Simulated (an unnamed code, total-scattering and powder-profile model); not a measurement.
**The PDF of ZnAg2GeSe4**

Space group I-42m (no. 121), a = 7.6147 Å, c = 6.4600 Å.

| site | atom | x | y | z |
| --- | --- | --- | --- | --- |
| 4d | Ag | 1/2 | 0 | 1/4 |
| 8i | Se | 0.8276 | 0.1724 | 0.7377 |
| 2b | Ge | 0 | 0 | 1/2 |
| 2a | Zn | 0 | 0 | 0 |

A made-up structure: cell and coordinates come from a PBE relaxation of a made-up starting structure.

Simulated PDF in the usual small-box form: Gaussian pair peaks weighted by bi bj/⟨b⟩² (atomic numbers for X-rays), the baseline −4πρ₀r, resolution damping and a Fourier cut at Qmax. Settings: neutron weights, Uiso Ag 0.0069, Se 0.0085, Ge 0.0091, Zn 0.0083 Å², Qmax 40 Å⁻¹, Qdamp 0.006 Å⁻¹, Qbroad 0.01 Å⁻¹, δ₂ 2 Å², r up to 20.0 Å.

Q: Where are the maxima of G(r), and which pairs make the first ones?

| maximum (Å) | G (Å⁻²) | heaviest pairs near it |
| --- | --- | --- |
| 2.45 | 1.6 | Se–Ge 2.410 Å, 1 per Se on average; Se–Zn 2.513 Å, 1 per Se on average |
| 2.81 | 0.9 | Ag–Se 2.820 Å, 4 per Ag on average |
| 4.11 | 4.2 | Se–Se 3.990 to 4.041 Å, 6 per Se on average; Ag–Ge 4.136 Å, 4 per Ag on average; Ag–Se 4.228 Å, 4 per Ag on average |

Weights bi bj/⟨b⟩² an atom pair: Ag–Ag 0.68, Ag–Se 0.91, Ag–Ge 0.94, Ag–Zn 0.65, Se–Se 1.23, Se–Ge 1.26, Se–Zn 0.87, Ge–Ge 1.29, Ge–Zn 0.90, Zn–Zn 0.62.

Further pairs under 3.3 Å, not among the heaviest above: Ag–Ag 3.230 Å, 2 per Ag; Ge–Zn 3.230 Å, 2 per Ge.

Maxima of clear prominence from the shortest distance on, r in Å (G in Å⁻²): 2.45 (1.6), 2.81 (0.9), 4.11 (4.2), 5.29 (0.0), 6.22 (4.5), 7.49 (3.9), 8.68 (2.5), 9.85 (3.5), 10.76 (-0.3), 11.08 (-0.2), 11.47 (0.6), 11.98 (0.0), 12.46 (3.4), 13.16 (2.1), 13.97 (1.1), 14.52 (2.4), 15.05 (-0.6), 15.45 (0.1), 15.90 (3.2), 16.48 (0.3), 17.05 (1.3), 18.18 (3.2), 19.14 (0.2), 19.66 (3.0).

Cost of the run (unnamed code, cell relaxation, PBE, ZnAg2GeSe4, 8 atoms, k-mesh 6×6×6, cutoff 420 eV): 38 s of wall time on 4 threads of AMD EPYC 9R45 (Zen 5), shared host.

[A formula made up here can match a known compound.]
